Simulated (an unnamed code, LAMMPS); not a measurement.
# A frame of liquid Si from 1770 K, run at 300 K (96 atoms): a short ab initio trajectory, part 3 of 3

How do the atoms of a frame of liquid Si from 1770 K, run at 300 K (96 atoms) move, and what local order do they keep?

unnamed code; Kohn-Sham DFT, PBE, PAW (set soft_2), plane waves.

The cell: 96 Si. The network of bonds at the start is that of the classical potential that made the cell. The cell was made at 1770 K but the dynamics is set to 300 K: the trajectory isn't one at 1770 K. The Brillouin zone is sampled at Γ only, in a cell whose shortest periodic width is 12 Å.

So far, density (g/cm³): step 5 (structure statistics late in the run) 2.57.

## Step 6: Single point at the last frame

The last frame is solved once more, with the analyses that the dynamics left out.

File input.yaml:

```yaml
crystal:
  lattice:
    - [12.0324, 0.0, 0.0]
    - [0.0, 12.0324, 0.0]
    - [0.0, 0.0, 12.0324]
  atoms:
    - { symbol: Si, position: [0.72944, 0.20089, 0.85434] }
    - { symbol: Si, position: [0.89565, 0.80055, 0.73919] }
    - { symbol: Si, position: [0.81245, 0.12336, 0.65484] }
    - { symbol: Si, position: [0.55839, 0.46716, 0.86743] }
    - { symbol: Si, position: [0.68125, 0.00873, 0.55631] }
    - { symbol: Si, position: [0.09948, 0.29585, 0.94479] }
    - { symbol: Si, position: [0.38768, 0.44006, 0.14269] }
    - { symbol: Si, position: [0.92682, 0.19964, 0.91811] }
    - { symbol: Si, position: [0.81017, 0.82257, 0.93947] }
    - { symbol: Si, position: [0.46921, 0.68844, 0.33324] }
    - { symbol: Si, position: [0.00251, 0.83436, 0.92215] }
    - { symbol: Si, position: [0.8779, 0.5802, 0.41364] }
    - { symbol: Si, position: [0.06917, 0.02319, 0.11207] }
    - { symbol: Si, position: [0.22301, 0.71854, 0.11129] }
    - { symbol: Si, position: [0.01266, 0.50456, 0.1827] }
    - { symbol: Si, position: [0.89315, 0.94082, 0.06418] }
    - { symbol: Si, position: [0.43141, 0.04274, 0.70132] }
    - { symbol: Si, position: [0.40281, 0.14389, 0.53986] }
    - { symbol: Si, position: [0.57047, 0.12575, 0.42851] }
    - { symbol: Si, position: [0.60603, 0.97302, 0.23074] }
    - { symbol: Si, position: [0.24235, 0.53271, 0.05571] }
    - { symbol: Si, position: [0.86434, 0.77104, 0.20379] }
    - { symbol: Si, position: [0.97986, 0.20715, 0.73169] }
    - { symbol: Si, position: [0.80858, 0.86637, 0.48094] }
    - { symbol: Si, position: [0.96828, 0.80421, 0.37553] }
    - { symbol: Si, position: [0.67494, 0.391, 0.99575] }
    - { symbol: Si, position: [0.4278, 0.3556, 0.59804] }
    - { symbol: Si, position: [0.85959, 0.39809, 0.92114] }
    - { symbol: Si, position: [0.10184, 0.90723, 0.61265] }
    - { symbol: Si, position: [0.39679, 0.99217, 0.03356] }
    - { symbol: Si, position: [0.92004, 0.05406, 0.28212] }
    - { symbol: Si, position: [0.55653, 0.32149, 0.73771] }
    - { symbol: Si, position: [0.78194, 0.92296, 0.30081] }
    - { symbol: Si, position: [0.68895, 0.96009, 0.87688] }
    - { symbol: Si, position: [0.00557, 0.31727, 0.23822] }
    - { symbol: Si, position: [0.9247, 0.11563, 0.46593] }
    - { symbol: Si, position: [0.61002, 0.17131, 0.20082] }
    - { symbol: Si, position: [0.59178, 0.44832, 0.47846] }
    - { symbol: Si, position: [0.52103, 0.59191, 0.16663] }
    - { symbol: Si, position: [0.59045, 0.21582, 0.00422] }
    - { symbol: Si, position: [0.29288, 0.78652, 0.28679] }
    - { symbol: Si, position: [0.14367, 0.20482, 0.15019] }
    - { symbol: Si, position: [0.35478, 0.95553, 0.47715] }
    - { symbol: Si, position: [0.76993, 0.68996, 0.54153] }
    - { symbol: Si, position: [0.74721, 0.21095, 0.48025] }
    - { symbol: Si, position: [0.75098, 0.27226, 0.286] }
    - { symbol: Si, position: [0.57285, 0.6485, 0.50033] }
    - { symbol: Si, position: [0.09347, 0.9365, 0.29542] }
    - { symbol: Si, position: [0.77385, 0.6344, 0.96635] }
    - { symbol: Si, position: [0.53108, 0.92178, 0.40093] }
    - { symbol: Si, position: [0.98721, 0.39985, 0.74873] }
    - { symbol: Si, position: [0.13349, 0.98155, 0.9194] }
    - { symbol: Si, position: [0.84164, 0.58897, 0.13929] }
    - { symbol: Si, position: [0.70331, 0.3688, 0.61106] }
    - { symbol: Si, position: [0.87113, 0.20394, 0.16002] }
    - { symbol: Si, position: [0.09266, 0.65163, 0.89755] }
    - { symbol: Si, position: [0.74359, 0.45722, 0.35587] }
    - { symbol: Si, position: [0.32154, 0.83853, 0.64295] }
    - { symbol: Si, position: [0.02356, 0.27964, 0.42901] }
    - { symbol: Si, position: [0.76888, 0.64992, 0.75507] }
    - { symbol: Si, position: [0.31847, 0.16804, 0.0683] }
    - { symbol: Si, position: [0.59034, 0.9221, 0.71191] }
    - { symbol: Si, position: [0.17079, 0.71041, 0.60585] }
    - { symbol: Si, position: [0.30148, 0.28706, 0.9059] }
    - { symbol: Si, position: [0.21242, 0.21621, 0.47094] }
    - { symbol: Si, position: [0.37174, 0.46438, 0.9348] }
    - { symbol: Si, position: [0.34238, 0.52775, 0.33237] }
    - { symbol: Si, position: [0.42634, 0.2417, 0.22436] }
    - { symbol: Si, position: [0.04179, 0.78798, 0.14402] }
    - { symbol: Si, position: [0.06185, 0.48002, 0.99625] }
    - { symbol: Si, position: [0.15852, 0.48565, 0.67624] }
    - { symbol: Si, position: [0.36308, 0.96119, 0.24836] }
    - { symbol: Si, position: [0.36433, 0.57341, 0.57045] }
    - { symbol: Si, position: [0.68343, 0.48123, 0.17395] }
    - { symbol: Si, position: [0.1396, 0.52705, 0.34546] }
    - { symbol: Si, position: [0.91603, 0.95422, 0.62494] }
    - { symbol: Si, position: [0.47108, 0.18507, 0.84382] }
    - { symbol: Si, position: [0.14732, 0.72153, 0.40795] }
    [... 12 atom lines left out ...]
    - { symbol: Si, position: [0.27091, 0.11991, 0.29347] }
    - { symbol: Si, position: [0.85664, 0.51197, 0.6322] }
    - { symbol: Si, position: [0.01104, 0.64674, 0.71002] }
    - { symbol: Si, position: [0.21941, 0.0083, 0.73929] }
    - { symbol: Si, position: [0.42911, 0.35455, 0.38484] }
    - { symbol: Si, position: [0.26882, 0.33162, 0.71189] }
kpoints:
  mp_grid: { grid: [1, 1, 1] }
hamiltonian:
  xc: pbe
scf:
  occupations: { method: gaussian, width: 0.05 }
output:
  forces: true
  stress: true
  populations: true
  dos:
    method: { smearing: { sigma: 0.08 } }
    de: 0.1
    projected: { site_lists: { Si: [Si] } }
  eigenvalues: true
  write_density: true
  write_potential: true
  volumetric_format: npy
  elf: true
```

On the command line:

```sh
$ dft run input.yaml --threads 4 --pin off --max-ram 8192MiB --backend cpu --events-out ev --progress --plain --runs-dir out
```

Numbers of over 12 decimals in the logs are rounded to 6 here.

Output:

```text
[...]
Crystal: 96 atoms, lattice volume = 1742.035 Å³
Basis set: ecut = 420 eV, 34049 PW (Γ), exchange–correlation on 162×162×162 points (8 copies of the dense FFT grid, shifted against one another)
Bands: 288, of which v1, the nominal top of the filled ones, is band 192 counted from 1 (191 counted from 0)
Symmetry: 1 space group operations
[...]
k-points: 1
[...]
SCF iter   1: F=—  HF=-61002.094604 eV  |F-HF|=—  |Δ(HF+E_count)|=         —  Δρ=4.58e-3  dr2=1.02e0  ethr=1.77e-3  ⟨swp⟩=6.0  Hψ=1347  notcnv=0  defer=46
[...]
SCF iter   9: F=-61001.919322 eV  HF=-61001.919322 eV  |F-HF|=2.84e-9  |Δ(HF+E_count)|=   9.01e-8  Δρ=4.79e-7  dr2=1.24e-8  ethr=2.60e-11  ⟨swp⟩=23.0  Hψ=2547  notcnv=0
SCF 1 converged in 9 iterations: F = -61001.919322 eV  dr2 = 1.24e-8
[...]
SCF converged after 9 iterations
Free energy (F): -61001.919322 eV
[...]
Internal energy: -61001.885635 eV  (E = F + TS)
E sigma→0 (E₀):  -61001.902478 eV
Entropy (-TS):   -0.033687 eV (-0.351 meV/atom)
Fermi energy:    7.597563 eV
[...]
--- Forces (eV/Å), atoms counted from 1 ---
  atom   1  Si    -0.24412753     0.11027200    -0.80405283
  atom   2  Si    -0.56453802    -0.01117156     0.61633785
  atom   3  Si     0.60682631     0.24672357     0.80235266
  atom   4  Si    -0.56986074     0.13517969    -0.16079284
  atom   5  Si    -0.45762231    -0.66950580     0.39837764
  atom   6  Si     0.69986317    -0.23778835     0.18314310
  atom   7  Si     0.41399002    -0.11717462     0.95705085
  atom   8  Si     0.07010937     0.35623615     0.31413008
  atom   9  Si    -0.75822226    -0.45450129    -0.42476655
  atom  10  Si    -0.57710341    -0.29155581    -0.02591608
  atom  11  Si     1.12011615    -0.71052277    -0.30579962
  atom  12  Si     0.47548816     0.03899114     0.29156422
  atom  13  Si     0.05482987     0.19153492    -0.04519000
  atom  14  Si     0.15199587     0.51201845     0.23400835
[...]
atom  95  Si     0.65074762     0.81651800     0.93551804
  atom  96  Si    -0.19077200    -0.93510312     0.15038753
  max |Σ_I F_I| component: 1.56e-5 eV/Å
--- Stress (GPa, compression-positive) ---
        1.589985       0.150127       0.072784
        0.150127       1.335930      -0.167775
        0.072784      -0.167775       1.164986
  P = ⅓ Tr σ = 1.3636 GPa (13.636 kbar)
--- Band table (eV) ---
[...]
--- Löwdin populations: 96 sites ---
  site symbol       q [e]
     0     Si      3.9106
     1     Si      3.9235
     2     Si      3.9548
[...]
95     Si      3.8820
  spilling = 0.014674 (of n_electrons = 384.000000)
```

Elapsed: 38 s, on 4 threads of Arm Neoverse N1, shared host; peak memory 1.7 GiB; 2.4 min of CPU time.

Read from the output:

```yaml
free_energy: -61001.9193 eV
free_energy_per_atom: -635.4367 eV/atom
scf_cycles: 9
pressure: 1.364 GPa
r_m_s_force_component: 0.4738 eV/Å
longest_force: 1.609 eV/Å
fermi_energy: 7.598 eV
levels_partly_filled_by_over_2_per_cent: 2
spilling_of_the_projection: 0.01467
```

Neighbours are counted within 2.93 Å (Si-Si), the cutoffs taken from the dynamics.

Length of the force by element and coordination:

```csv
element,coordination,atoms,mean length of the force (eV/Å),spread,least,most
Si,all,96,0.762,0.304,0.0596,1.61
Si,4,34,0.729,0.257,0.234,1.61
Si,5,40,0.793,0.294,0.0596,1.40
Si,6,14,0.751,0.403,0.204,1.53
Si,7,7,0.76,0.343,0.345,1.35
Si,9,1,0.808,0,0.808,0.808
```

The mean of these charges, 0.059 e, is only the charge that the projection spills.

Löwdin charges by element and coordination (they lack the spilled electrons, 0.059 e an atom on average):

```csv
element,coordination,atoms,mean charge (e),spread,least,most
Si,all,96,0.0587,0.0394,-0.0457,0.158
Si,4,34,0.0453,0.0365,-0.0457,0.116
Si,5,40,0.0531,0.0318,-0.0165,0.117
Si,6,14,0.0959,0.0364,0.0173,0.154
Si,7,7,0.0668,0.0331,0.0237,0.117
Si,9,1,0.158,0,0.158,0.158
```

Density of states as counts of states in windows of 1 eV (from the Fermi level), total and the larger projections:

```csv
from (eV),to (eV),total,Si p,Si s
-14,-13,2.0,0.1,1.9
-13,-12,9.1,2.8,6.2
-12,-11,18.8,6.7,11.9
-11,-10,20.7,8.0,12.6
-10,-9,19.5,7.7,11.7
-9,-8,34.6,14.6,19.7
-8,-7,26.5,13.3,13.1
-7,-6,22.9,13.7,9.0
-6,-5,24.5,16.4,7.8
-5,-4,36.4,28.2,7.9
-4,-3,48.7,41.1,6.9
-3,-2,47.0,40.6,5.4
-2,-1,43.7,37.0,5.5
-1,0,29.3,23.2,4.8
0,1,35.6,24.6,7.9
1,2,49.5,33.3,9.3
2,3,43.2,28.2,6.8
```

The curve was stored every 0.100 eV, coarse against its broadening of 0.08 eV, so these counts are rough.

The levels nearest the highest filled one (over half full), pooled over k-points and spins:

```csv
level less the highest filled one (eV),occupation
-0.500,2
-0.378,2
-0.303,2
-0.254,2
-0.233,2
0,1.69
0.0719,0.309
0.164,0
0.240,0
0.267,0
0.366,0
0.398,0
```

Valence density in the ac plane at fractional y = 0.200, with atoms of Si within 0.2 Å of it. It is the smooth field of the valence electrons, not physical close to the nuclei.

Ten even steps from '0' (0.03 e/Å³) to '9' (0.52 e/Å³), each cell a mean:
```
5433221135764222368646765444566556
7543221124554445688877787776775126
6422111123445676677545774478775457
5311000011234673246433662157556898
6421000001112455576422466665324799
4653222221001134665321234543224664
4887656642100011222110011233446741
6889635763100011100000001245566765
3456545752111222100000001345554333
1123578742234554210000012455432111
1112468864456776421000135676422111
3222466667666666432223465357643444
7544563147644444444445685137755689
8654566566421112245566677677544689
4432234665311011124444345664322345
2111112455432111112222234553211112
1110012355555443322333455554321111
2112234455567766666557887666643322
2345566644457756899745996568876653
3356436754457876778744664347623664
2355226876678864335787532236633553
1135667898568742124787521135776531
0123444567556521135777532234554321
2222222246886311246324643333444432
```
Columns run along a (12.0 Å), rows up along c (12.0 Å). Atoms in or near the plane, at fractional coordinates: Si at (0.73, 0.85), Si at (0.93, 0.92), Si at (0.98, 0.73), Si at (0.59, 0.00), Si at (0.14, 0.15), Si at (0.75, 0.48), Si at (0.87, 0.16), Si at (0.21, 0.47), Si at (0.47, 0.84).

ELF in the ac plane at fractional y = 0.200, with atoms of Si within 0.2 Å of it. It is the smooth field of the valence electrons, not physical close to the nuclei.

Ten even steps from '0' (0.04) to '9' (0.92), each cell a mean:
```
8766532247986312699635776554565557
8776643357776556899867887666663346
6544433345678885577646874357764346
6421110124567874335435765557656899
7531000011224554467534787786325899
3565434432101245677632467875225654
4899756774100012344421113566667744
6999635775100010001110002467889874
6788534663112443100000002567777765
1235788752246776420000013567643221
1112589875677777642111245676532222
6423565558888767665445664346754577
9756752337876556677678884336876799
8767764467642223477788886567755799
6555456787521001257776456886422456
2221113677643221124543235775310112
1110014677777754433344566566421111
2223457776789855788657998668753322
3356678764468645899734897578754554
3465335764468866888634674357422575
2364335887679985446788741147554564
0256557997458973236999731258987652
0135666676446752257777642346766421
3345432257887521476443554444445554
```
Columns run along a (12.0 Å), rows up along c (12.0 Å). Atoms in or near the plane, at fractional coordinates: Si at (0.73, 0.85), Si at (0.93, 0.92), Si at (0.98, 0.73), Si at (0.59, 0.00), Si at (0.14, 0.15), Si at (0.75, 0.48), Si at (0.87, 0.16), Si at (0.21, 0.47), Si at (0.47, 0.84).

Löwdin charges run from -0.05 to +0.16 e, about a mean that is the spilled charge alone. Within 0.4 eV of the Fermi level the largest share is Si p (79 % of the projected weight).

The surroundings of Si89, which bears the longest force, nearest first, numbered as they follow in the input and with coordinates relative to it.

```csv
atom,x,y,z,distance (Å),bonds,Löwdin charge (e),Fx,Fy,Fz (eV/Å)
Si89,0.00,0.00,0.00,0.00,4,0.02,0.46,-0.77,-1.33
Si20,0.36,0.65,2.19,2.31,4,0.10,-0.04,0.72,-0.20
Si30,-2.15,0.88,-0.18,2.33,4,0.01,-0.52,-0.86,0.63
Si82,-0.03,-2.44,-0.40,2.47,4,0.03,0.53,-0.36,-0.69
Si34,1.36,0.49,-2.07,2.52,4,0.01,-0.20,0.45,0.85
Si9,2.82,-1.16,-1.32,3.32,5,0.12,-0.76,-0.45,-0.42
Si83,2.55,2.17,-0.45,3.38,6,0.09,-0.46,-0.06,0.10
Si72,-2.56,0.51,2.40,3.55,5,0.09,0.63,-0.18,-0.49
Si37,0.41,3.03,1.83,3.57,5,0.01,-0.92,-0.26,-0.14
Si40,0.18,3.57,-0.54,3.61,5,0.08,0.30,-0.54,-0.01
```

The column of bonds counts only the pairs Si-Si within 2.93 Å; other neighbours, such as metal atoms beside each other in a compound, aren't counted, and periodic images can show an atom twice.

## Step 7: What came out

```
mean temperature, second half  : 409.8 K
temperature swing, second half : 25.81 K
free energy per atom           : -635.4367 eV/atom
pressure                       : 1.364 GPa
r.m.s. force component         : 0.4738 eV/Å
wall time of the 3 DFT runs    : 42 min
```

**Reading.** Over the second half of 372 fs the temperature averages 410 K with swings of 26 K r.m.s. The mean temperature of 410 K lies well off the 300 K of the input, so the thermostat hasn't yet brought the run to equilibrium. The count of bonds goes from 267 in the first frame to 239 in the last, by one set of cutoffs: 70 pairs passed out of them and 42 came within. The run spans 0.37 ps, too short for its means to be equilibrium values. By these cutoffs 42 % of Si atoms have 5 bonded neighbours. 2 levels are partly filled, by over 2 % (at Γ alone): no clear gap opens at this level.

**Limits.** The network of bonds at the start is that of the classical potential that made the cell; in DFT 70 of its 267 bonded pairs passed out of the cutoffs and 42 came within them. The pressure of a single frame lacks the kinetic term, about 0.31 GPa here.

[Logs are printed without paths, hosts, clocks, repeated set-up lines and the standing remarks that a program may print on its own settings, such as how far it seeks lower states.]

[Hosts, paths, dates, database ids (printed as entryN), source tags and the programs' standing remarks are cut or masked in the printed files.]
